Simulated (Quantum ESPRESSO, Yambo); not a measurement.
# ZrS2 (1T monolayer): G0W0 with Yambo, start to end, part 2 of 2

Aim: the G0W0 gap of ZrS2 (1T monolayer) on PBE, step by step.

Quantum ESPRESSO 7.5 and Yambo 5.3.0; PBE and many-body steps on it, plane waves. Known limits of the many-body steps: not at the basis limit; no spin-orbit coupling.

So far. Step 3 (Bands along the symmetry lines): The gap is 1.195 eV, −0.022 eV from the run before at this level. Step 4 (Empty states on the mesh, 6×6×1 mesh, 100 bands): On this mesh the gap is 1.195 eV.

**5. Conversion and set-up**

This step: Yambo 5.3.0; conversion and set-up on PBE, plane waves, norm-conserving pseudopotentials.

The states are converted to the many-body program's format and the q mesh is built.

Launch:

```bash
$ (cd o/x.save; p2y > p2y.log; mv SAVE ../..); yambo > setup.log
```

The log of the run:

```text
 Yambo, version 5.3.0

 [02] CORE Variables Setup
 =========================

  [02.01] Unit cells
  ==================

  Cell kind             :  HCP
  Atoms in the cell     :  Zr  S
  number of Zr atoms    :  1
  number of S  atoms    :  2

  List of atomic masses
  Mass of Zr    :  91.22400
  Mass of S     :  32.06000

  List of atomic coordinates    : [cc]
  Zr1       :   0.00000   0.00000  15.11781  order 1
  S1       : -0.41124E-09   4.0212       17.855      order 2
  S2       :   3.48246   2.01060  12.38053  order 3

  Alat factors          :   6.96493   6.03180  30.23562 [a.u.]
  Direct lattice volume :   1270.23    [a.u.]
  Direct lattice vectors:  A[ 1 ]  A[ 2 ]  A[ 3 ]
   A[ 1 ]:  1.000000  0.000000  0.000000  [iru]
   6.964926  0.000000  0.000000  [cc]
   A[ 2 ]: -0.500000  1.000000  0.000000  [iru]
  -3.482463  6.031803  0.000000  [cc]
   A[ 3 ]:  0.000000  0.000000  1.000000  [iru]
    0.00000   0.00000  30.23562  [cc]

  Recip. lattice volume :  0.195280 [a.u.]
  Recip. lattice vectors:  B[ 1 ]  B[ 2 ]  B[ 3 ]
   B[ 1 ]:  1.000000  0.500000  0.000000  [iku]
   0.902118  0.520838 -0.000000  [cc]
   B[ 2 ]:  0.000000  1.000000  0.000000  [iku]
   0.000000  1.041676  0.000000  [cc]
   B[ 3 ]:  0.000000  0.000000  1.000000  [iku]
   0.000000 -0.000000  0.207807  [cc]

  [02.02] Symmetries
  ==================

  Inversion symmetry    : yes
  Spatial inversion     : yes
  Inversion index       :   7
  K-space Time-reversal : no
  Magnetic symmetries   : no
  Group table correct   : yes
  Symmetries units      :  [cc]

   [S  1]:   1.0000       0.0000       0.0000     -0.58117E-16   1.0000       0.0000       0.0000       0.0000       1.0000
   [S  2]:   1.0000       0.0000       0.0000      0.31329E-10  -1.0000       0.0000       0.0000       0.0000      -1.0000
   [S  3]: -0.500000  0.866025  0.000000 -0.866025 -0.500000  0.000000  0.000000  0.000000  1.000000
[...]
[S 11]:  0.500000  0.866025  0.000000  0.866025 -0.500000  0.000000  0.000000  0.000000  1.000000
   [S 12]:  0.500000 -0.866025  0.000000 -0.866025 -0.500000  0.000000  0.000000  0.000000  1.000000

  [02.03] Reciprocal space
  ========================

  nG shells         :   3622
  nG charge         :   75723
  nG WFs            :  11819
  nC WFs            :   9571
  G-vecs. in first 80 shells:  [ Number ]
     1    3    5    7    9   11   17   29   41
    53   55   67   69   81   93   95  107  113
   125  137  139  151  163  175  177  189  195
[...]
787   799   801   825   837   849   861   873
  ...
  Shell energy in first 80 shells:  [ mHa ]
[...]
4232.02      4240.26      4329.37      4337.61      4575.12      4736.88      4774.57      4782.81      4855.82
    4858.19      4882.90      4904.49      4969.27      5077.23      5179.70      5228.37      5276.67      5279.42
[...]
K/Q-points units:
  rlu = crystal or reduced units; cc = cartesian coordinates; iku = interal k-units

  K [1]          [rlu]:  0.000000  0.000000  0.000000
         WF components:   9571
  K [2]          [rlu]:  0.000000  0.166667  0.000000
         WF components:   9527
  K [3]          [rlu]:  0.000000  0.333333  0.000000
         WF components:   9476
  K [4]          [rlu]:  0.000000 -0.500000  0.000000
         WF components:   9422
  K [5]          [rlu]:  0.166667  0.166667  0.000000
         WF components:   9491
  K [6]          [rlu]:  0.166667  0.333333  0.000000
         WF components:   9454
  K [7]          [rlu]:  0.333333  0.333333  0.000000
         WF components:   9498

  [02.05] Energies & Occupations
  ==============================

  [X] === General ===
  [X] Electronic Temperature                        :  0.000000  0.000000 [eV K]
  [X] Bosonic    Temperature                        :  0.000000  0.000000 [eV K]
  [X] Finite Temperature mode                       : no
  [X] El. density                                   :  0.12750E+24 [cm-3]
  [X] Fermi Level                                   : -1.601933 [eV]

  [X] === Gaps and Widths ===
  [X] Conduction Band Min                           :  1.195335 [eV]
  [X] Valence Band Max                              :  0.000000 [eV]
  [X] Filled Bands                                  :  12
  [X] Empty Bands                                   :   13  100
  [X] Direct Gap                                    :  1.687896 [eV]
  [X] Direct Gap localized at k                     :  1
  [X] Indirect Gap                                  :  1.195335 [eV]
  [X] Indirect Gap between kpts                     :   1   4
  [X] Last valence band width                       :  1.513109 [eV]
  [X] 1st conduction band width                     :  1.188326 [eV]

  E @ K [1]:  [eV]
  -48.90581 -26.95864 -26.81281 -26.81281 -12.34445 -11.20320  -3.64999  -2.60013
[...]
occ @ K [1]
[...]
E @ K [2]:  [eV]
[...]
occ @ K [2]
[...]
E @ K [3]:  [eV]
[...]
occ @ K [3]
[...]
E @ K [4]:  [eV]
[...]
occ @ K [4]
[...]
E @ K [5]:  [eV]
[...]
occ @ K [5]
[...]
E @ K [6]:  [eV]
[...]
occ @ K [6]
[...]
E @ K [7]:  [eV]
[...]
occ @ K [7]
[...]
2.000000  2.000000  2.000000  2.000000  0.000000  0.000000  0.000000  0.000000
   0.000000  0.000000  0.000000  0.000000  0.000000  0.000000  0.000000  0.000000

 [03] Transferred momenta grid and indexing
 ==========================================

 IBZ Q-points                                      :   7
 BZ  Q-points                                      :   36

 K/Q-points units:
 rlu = crystal or reduced units; cc = cartesian coordinates; iku = interal k-units

 Q [1]          [rlu]:  0.000000  0.000000  0.000000
 Q [2]          [rlu]: -0.11185E-16  0.16667       0.0000
 Q [3]          [rlu]: -0.22369E-16  0.33333       0.0000
 Q [4]          [rlu]:  0.33554E-16 -0.50000       0.0000
 Q [5]          [rlu]:  0.166667  0.166667  0.000000
 Q [6]          [rlu]:  0.166667  0.333333  0.000000
 Q [7]          [rlu]:  0.333333  0.333333  0.000000

  [03.01] X indexes
  =================

   [03.01.01] Sigma indexes
   ========================

 [06] Game Over & Game summary
```

**6. Screening and self-energy, 6×6×1 mesh, 100 bands, screening to 108.8 eV**

G0W0 replaces the xc potential by the self-energy, built once from these orbitals. Only a window of levels is corrected, while the sums run over the empty bands that the input names.

This step: G0W0 on PBE, plane waves, norm-conserving pseudopotentials.

gw1.in reads:

```
HF_and_locXC
gw0
dyson
ppa
em1d
rim_cut
rim_w
RandQpts= 3000000
RandGvec= 100 RL
CUTGeo= "slab z"
RandGvecW= 9 RL
EXXRLvcs= 58 Ry
VXCRLvcs= 232 Ry
Chimod= "HARTREE"
% BndsRnXp
 1 | 100 |
%
NGsBlkXp= 8 Ry
% LongDrXp
 1 | 1 | 0 |
%
% GbndRnge
 1 | 100 |
%
DysSolver= "n"
ExtendOut
PPAPntXp= 27.21138 eV
% QPkrange
 1 | 7 | 5 | 17 |
%
```

Launch:

```bash
$ OMP_NUM_THREADS=1 mpirun -n 4 yambo -F gw1.in -J gw1 -C gw1 > gw1.log
```

The log of the run:

```text
 Yambo, version 5.3.0

 [02] CORE Variables Setup
 =========================

  [... cell, symmetries and grids as in the set-up ...]

  [02.05] Energies & Occupations
  ==============================

  [X] === General ===
  [X] Electronic Temperature                        :  0.000000  0.000000 [eV K]
  [X] Bosonic    Temperature                        :  0.000000  0.000000 [eV K]
  [X] Finite Temperature mode                       : no
  [X] El. density                                   :  0.12750E+24 [cm-3]
  [X] Fermi Level                                   : -1.601933 [eV]

  [X] === Gaps and Widths ===
  [X] Conduction Band Min                           :  1.195335 [eV]
  [X] Valence Band Max                              :  0.000000 [eV]
  [X] Filled Bands                                  :  12
  [X] Empty Bands                                   :   13  100
  [X] Direct Gap                                    :  1.687896 [eV]
  [X] Direct Gap localized at k                     :  1
  [X] Indirect Gap                                  :  1.195335 [eV]
  [X] Indirect Gap between kpts                     :   1   4
  [X] Last valence band width                       :  1.513109 [eV]
  [X] 1st conduction band width                     :  1.188326 [eV]

 [03] Transferred momenta grid and indexing
 ==========================================

 IBZ Q-points                                      :   7
 BZ  Q-points                                      :   36

 K/Q-points units:
 rlu = crystal or reduced units; cc = cartesian coordinates; iku = interal k-units

 Q [1]          [rlu]:  0.000000  0.000000  0.000000
 Q [2]          [rlu]: -0.11185E-16  0.16667       0.0000
 Q [3]          [rlu]: -0.22369E-16  0.33333       0.0000
 Q [4]          [rlu]:  0.33554E-16 -0.50000       0.0000
 Q [5]          [rlu]:  0.166667  0.166667  0.000000
 Q [6]          [rlu]:  0.166667  0.333333  0.000000
 Q [7]          [rlu]:  0.333333  0.333333  0.000000

 [04] Coloumb potential Random Integration (RIM)
 ===============================================

 Performing RIM of v_slab

  [04.01] RIM initialization
  ==========================

  * Diagonal components only detected *

  8 x (sBL volume)        :  0.043395 [a.u.]
  sBZ random points       :  3000000
  Points outside the sBZ  :  24000829
  RL volume               :  0.195280 [a.u.]
  Integrated volume       :  0.195273 [a.u.]

  [04.02] RIM integrals
  =====================

  Gamma point sphere radius             :  0.040765 [a.u.]
  Points outside the sphere             :  2398884
  [Int_sBZ(q=0) 1/q^2]*(Vol_sBZ)^(-1/3) =:  7.554583
                                 should be <:  7.795600

  Summary of Coulomb integrals for non-metallic bands |Q|[au] RIM/Bare

  Q [1] 0.100000E-4 0.969083 * Q [2] 0.173613 1.029337
  Q [5] 0.300706 1.033098 * Q [3] 0.347225 1.028345
  Q [6] 0.459336 1.018893 * Q [4] 0.520838 1.015275
  Q [7] 0.601412 1.011521
  Non-periodic chartesian directions : none
  Optical renormalization            :  30.23562 [au]
  Polarizability dimension           : length

 [05] Coloumb potential CutOffslab
 =================================

 Cut directionsZ
 Slab Cutoff:Z
 Symmetry test passed : yes

 [06] Dipoles
 ============

  [06.01] Setup: observables and procedures
  =========================================

  [WARNING] [x,Vnl] slows the Dipoles computation. To neglect it rename the ns.kb_pp file

 [07] Dynamic Dielectric Matrix (PPA)
 ====================================

 [WR./gw1//ndb.pp]---------------------------------------------------------------
  Brillouin Zone Q/K grids (IBZ/BZ)                :    7   36    7   36
  RL vectors                                       :  11833 [WF]
  Coulomb cutoff potential                         : slab z
  Electronic Temperature                           :  0.000000 [K]
  Bosonic    Temperature                           :  0.000000 [K]
  PPA    diel. fun.  energies                      : Perdew, Burke & Ernzerhof(X)+Perdew, Burke & Ernzerhof(C)
  wavefunctions                                    : Perdew, Burke & Ernzerhof(X)+Perdew, Burke & Ernzerhof(C)
  Global Gauge                                     : length
  X matrix size                                    :   525
  X band range                                     :    1  100
  X e/h energy range                               : -1.000000 -1.000000 [eV]
  X Time ordering                                  : R
  X Hxc Kernel                                     : HARTREE
  X Drude frequency                                :  0.000000  0.000000
  X poles                                          :  100.0000 [o/o]
  RL vectors in the sum                            :  11833
  [r,Vnl] included                                 : yes
  Field direction                                  :  0.707107E-5  0.707107E-5   0.00000
  BZ energy Double Grid                            : no
  BZ energy DbGd points                            : 0
  BZ Q point size factor                           : -1.000000
  X Optical Averaged directions                    : none

 [08] Local Exchange-Correlation + Non-Local Fock
 ================================================

 [VXC] Plane waves :   75723
 [EXS] Plane waves :   9583

 QP @ state[ 1 ] K range:   1   7
 QP @ state[ 1 ] b range:   5  17

 [xc] Functional : Perdew, Burke & Ernzerhof(X)+Perdew, Burke & Ernzerhof(C)
 [xc] LIBXC used to calculate xc functional
  PP Number of Atomic Species                      :  2
  NLCC RL compoments                               :   75723
  PP Number of Atomic Species                      :  2
  NLCC RL compoments                               :   75723

 [xc] E_xc :  -10.43690 [Ha]
      E_xc :  -20.87379 [Ry]

  Local XC kind (lXC) : Perdew, Burke & Ernzerhof(X)+Perdew, Burke & Ernzerhof(C)
  Non-Local XC kind (nlXC) : Hartree-Fock

  Corrections @ K [1] :  [eV]
 <5|nlXC|5> = -21.35167  0.36327E-17 <5|lXC|5> = -13.39671  0.18882E-15
 <6|nlXC|6> = -21.45929 -0.12883E-16 <6|lXC|6> = -13.96363  0.000000
 <7|nlXC|7> = -15.80793  0.93434E-17 <7|lXC|7> = -11.87663 -0.75527E-15
 <8|nlXC|8> = -16.71289 -0.90181E-17 <8|lXC|8> = -13.58769  0.000000
 <9|nlXC|9> = -16.71289 -0.84680E-18 <9|lXC|9> = -13.58769  0.000000
 <10|nlXC|10> = -15.11111  0.16893E-16 <10|lXC|10> = -12.17109 -0.37763E-15
 <11|nlXC|11> = -15.89444 -0.70100E-18 <11|lXC|11> = -13.53776 -0.18882E-15
 <12|nlXC|12> = -15.89444 -0.55138E-17 <12|lXC|12> = -13.53776  0.000000
 <13|nlXC|13> = -8.594705  0.12612E-17 <13|lXC|13> = -13.98421  0.000000
 <14|nlXC|14> = -8.594692  0.15529E-17 <14|lXC|14> = -13.98421  0.000000
[...]
Corrections @ K [2] :  [eV]
[...]
Corrections @ K [3] :  [eV]
[...]
Corrections @ K [4] :  [eV]
[...]
Corrections @ K [5] :  [eV]
[...]
Corrections @ K [6] :  [eV]
[...]
Corrections @ K [7] :  [eV]
[...]
<13|nlXC|13> = -8.096597 -0.71147E-18 <13|lXC|13> = -13.96251  0.000000
 <14|nlXC|14> = -8.469204  0.42167E-18 <14|lXC|14> = -14.35042  0.000000
 <15|nlXC|15> = -8.469201  0.14341E-17 <15|lXC|15> = -14.35042  0.000000
 <16|nlXC|16> = -8.778136 -0.79223E-18 <16|lXC|16> = -14.39176  0.18882E-15
 <17|nlXC|17> = -8.778132  0.15166E-18 <17|lXC|17> = -14.39176  0.18882E-15

  [08.01] Hartree-Fock occupations report
  =======================================

  [Hartree-Fock] === General ===
  [Hartree-Fock] Electronic Temperature             :  0.000000  0.000000 [eV K]
  [Hartree-Fock] Bosonic    Temperature             :  0.000000  0.000000 [eV K]
  [Hartree-Fock] Finite Temperature mode            : no
  [Hartree-Fock] El. density                        :  0.12750E+24 [cm-3]
  [Hartree-Fock] Fermi Level                        : -1.601933 [eV]

  [Hartree-Fock] === Gaps and Widths ===
  [Hartree-Fock] Conduction Band Min                :  5.754746 [eV]
  [Hartree-Fock] Valence Band Max                   : -2.356677 [eV]
  [Hartree-Fock] Filled Bands                       :  12
  [Hartree-Fock] Empty Bands                        :   13  100
  [Hartree-Fock] Direct Gap                         :  9.434074 [eV]
  [Hartree-Fock] Direct Gap localized at k          :  1
  [Hartree-Fock] Indirect Gap                       :  8.111423 [eV]
  [Hartree-Fock] Indirect Gap between kpts          :   1   4
  [Hartree-Fock] Last valence band width            :  2.545168 [eV]
  [Hartree-Fock] 1st conduction band width          :  2.494831 [eV]

 [09] Dyson equation: Newton solver
 ==================================

  [09.01] RIM-W interpolation
  ===========================

  [WARNING] RIM-W works only for 2D semiconductors with slab cutoff
  Found compatible q grid: 2D
  q_min[ 1 ]:  0.16667      0.47741E-11   0.0000     [rlu]
   0.166667  0.083333  0.000000 [iku]
  q_min[ 2 ]:  0.11185E-16  0.16667       0.0000     [rlu]
   0.11185E-16  0.16667       0.0000     [iku]
  G-vectors :   9
  G-vectors loaded:   63
  Number of interpolated frequencies:  2

  Evaluating coefficients q = 0
  Evaluating coefficients q = 0

  [09.02] RIM-W integrals
  =======================

  8 x (sBL volume)        :  0.043395 [a.u.]
  sBZ random points       :  3000000
  Points outside the sBZ  :  24000829
  RL volume               :  0.195280 [a.u.]
  Integrated volume       :  0.195273 [a.u.]

  [09.03] RIM integrals
  =====================

  Comparison between head Wc = W - v averages: < Wc > [au] RIM-W/RIM

   < -Wc [Q = 1] > 0.331149E-1 0.418801E-4 * < -Wc [Q = 2] > 0.004777 0.004595
   < -Wc [Q = 3] > 0.862272E-3 0.845225E-3 * < -Wc [Q = 4] > 0.295572E-3 0.292572E-3
   < -Wc [Q = 5] > 0.001254 0.001223 * < -Wc [Q = 6] > 0.414736E-3 0.409942E-3
   < -Wc [Q = 7] > 0.199562E-3 0.198170E-3

  Comparison between head Wc = W - v averages: < Wc > [au] RIM-W/RIM

   < -Wc [G = 1,G`=0] > 0.331149E-1 0.418801E-4 * < -Wc [G = 2,G`=0] >-0.002140 0.000000
   < -Wc [G = 3,G`=0] >-0.002140 0.000000 * < -Wc [G = 4,G`=0] > 0.499476E-4  0.00000
   < -Wc [G = 5,G`=0] > 0.499285E-4  0.00000 * < -Wc [G = 6,G`=0] > 0.115801E-3  0.00000
   < -Wc [G = 7,G`=0] > 0.115834E-3  0.00000 * < -Wc [G = 8,G`=0] >-0.328884E-4  0.00000
   < -Wc [G = 9,G`=0] >-0.328941E-4  0.00000

 [10] G0W0 (W PPA)
 =================

 [  GW  ] Bands range     :    1  100
 [GW/PPA] G damping       :  0.100000 [eV]

 QP @ state[ 1 ] K range:   1   7
 QP @ state[ 1 ] b range:   5  17

  Sc/G bands                                       :    1  100
  Sc/G damping                                     :  0.100000 ev
  Sc bands terminator                              : no
  Sx RL components                                 :   9583

  QP @ state[ 1 ] K range                          :   1   7
  QP @ state[ 1 ] b range                          :   5  17
  GF energies kind                                 : Perdew, Burke & Ernzerhof(X)+Perdew, Burke & Ernzerhof(C)
  GF WF`s kind                                     : Perdew, Burke & Ernzerhof(X)+Perdew, Burke & Ernzerhof(C)
  Xs energies kind                                 : Perdew, Burke & Ernzerhof(X)+Perdew, Burke & Ernzerhof(C)
  Xs WF`s kind                                     : Perdew, Burke & Ernzerhof(X)+Perdew, Burke & Ernzerhof(C)

 [14] Game Over & Game summary
```

Numbers from this step:

* G0W0 gap on the mesh: 2.691 eV
* starting gap on the mesh: 1.195 eV
* k of the valence top: 0, 0, 0
* k of the conduction bottom: 0, -0.5, 0
* least direct G0W0 gap on the computed points: 3.395 eV
* Z at the valence top: 0.7468
* Z at the conduction bottom: 0.7579

The gap on the mesh goes from 1.20 eV to 2.69 eV, a correction of +1.50 eV. The start differs from the 1.22 eV found before because the two sample other k points.

Limits: finite bands, cutoff and mesh; no spin-orbit coupling. v1 is the top filled band, c1 the lowest empty one. Levels before and after the correction, in eV, zero at the valence-band top of each column:

|  | conduction bottom | valence top |
| --- | --- | --- |
| Kohn-Sham | 1.20 | 0.00 |
| G0W0 | 2.69 | 0.00 |

|  | level | energy (eV) |
| --- | --- | --- |
| Kohn-Sham | Γ v3 | -0.783 |
| Kohn-Sham | Γ v2-v1 | 0.000 |
| Kohn-Sham | Γ c1-c2 | 1.688 |
| Kohn-Sham | Γ c3 | 2.629 |
| Kohn-Sham | (0 -0.5 0) v3 | -2.170 |
| Kohn-Sham | (0 -0.5 0) v2 | -1.110 |
| Kohn-Sham | (0 -0.5 0) v1 | -0.926 |
| Kohn-Sham | (0 -0.5 0) c1 | 1.195 |
| Kohn-Sham | (0 -0.5 0) c2 | 3.358 |
| Kohn-Sham | (0 -0.5 0) c3 | 3.638 |
| G0W0 | Γ v3 | -0.967 |
| G0W0 | Γ v2-v1 | 0.000 |
| G0W0 | Γ c1-c2 | 3.395 |
| G0W0 | Γ c3 | 4.282 |
| G0W0 | (0 -0.5 0) v3 | -2.238 |
| G0W0 | (0 -0.5 0) v2 | -1.278 |
| G0W0 | (0 -0.5 0) v1 | -1.031 |
| G0W0 | (0 -0.5 0) c1 | 2.691 |
| G0W0 | (0 -0.5 0) c2 | 5.293 |
| G0W0 | (0 -0.5 0) c3 | 5.543 |

**7. Where the time went**

Times are wall times on the hardware named with each run, good to a factor of about two.

| step | time | memory (GiB) |
| --- | --- | --- |
| ground state | 17 s | 0.46 |
| bands along the symmetry lines | 11 s | 0.36 |
| empty states on the mesh | 18 s | 0.62 |

**8. Summary of results**

```
PBE gap              : 1.20 eV, indirect
G0W0 gap on the mesh : 2.69 eV
GW settings          : 6×6×1 mesh, 100 bands, screening to 108.8 eV, Godby-Needs plasmon pole
known limits         : not at the basis limit; no spin-orbit coupling
```

**Reading.** G0W0 moves the gap on the mesh from 1.20 eV to 2.69 eV (+1.50 eV), with Z of 0.75 and 0.76 at the edges. The dearest step here is «screening and self-energy». Bands and cutoff are finite, so the gap is not at the basis limit. The miss can reach some tenths of an eV and take either sign; the mesh is an error of its own. The many-body steps are scalar-relativistic: spin-orbit coupling is not in them.

[Paths, hosts, dates, memory and timing lines, banners, echoed tables and standing remarks are left out of the program output.]

[Logs are printed without paths, hosts, clocks, repeated set-up lines and the standing remarks that a program may print on its own settings, such as how far it seeks lower states.]

[Runs of the session that timed out or met a known fault of the program may be left out.]

[Hosts, paths, dates, database ids (printed as entryN), source tags and the programs' standing remarks are cut or masked in the printed files.]
